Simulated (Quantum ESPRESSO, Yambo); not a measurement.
Two runs on GaN (honeycomb monolayer).

The cell holds 2 atoms: 1 Ga and 1 N. Its edges and angles: a = 3.214 Å, b = 3.214 Å, c = 14.000 Å, α = 90.0°, β = 90.0°, γ = 120.0°. Vacuum lies along c.

```xyz
2
Lattice="3.2137 0.0000 0.0000 -1.6069 2.7832 0.0000 0.0000 0.0000 14.0000" Properties=species:S:1:pos:R:3
Ga    0.0000    1.8555    7.0006
N     1.6069    0.9277    6.9994
```

The structure was relaxed with PBE. The runs that relaxed it are not among those shown.

The first (Yambo, G0W0 on PBE, norm-conserving files, 9×9×1 mesh, 165 bands, screening to 176.9 eV, Godby-Needs plasmon pole) moved the gap on the mesh from 2.16 eV to 4.16 eV.

What gap does the second give (Yambo, one-shot Hartree-Fock on PBE, norm-conserving files, 9×9×1 mesh, 165 bands, static)?

9.70 eV, that is +5.54 eV from the first. Without screening, exchange opens the gap far too much.

The many-body steps are scalar-relativistic: spin-orbit coupling is not in them.

Measured cost of this study's runs, whether or not they are used above (GaN, 2 atoms, cutoff 104 Ry), all on 8 MPI ranks of Arm Neoverse V2, shared host:

| program | run | level | k-mesh | bands | screening cutoff | frequencies | wall time |
| --- | --- | --- | --- | --- | --- | --- | --- |
| Quantum ESPRESSO's pw.x | SCF | PBE | 12×12×1 | – | – | – | 21 s |
| Quantum ESPRESSO's pw.x | states at fixed density | PBE | 9×9×1 | 341 | – | – | 1.9 min |

Each time is that of one step. Some steps read the files of earlier runs, which need not all be listed here.

[Paths, hosts, dates, memory and timing lines, banners, echoed tables and standing remarks are left out of the program output.]

[Logs are printed without paths, hosts, clocks, repeated set-up lines and the standing remarks that a program may print on its own settings, such as how far it seeks lower states.]

[Runs of the session that timed out or met a known fault of the program may be left out.]

[Hosts, paths, dates, database ids (printed as entryN), source tags and the programs' standing remarks are cut or masked in the printed files.]

[This study's Quantum ESPRESSO runs used version 7.5.]
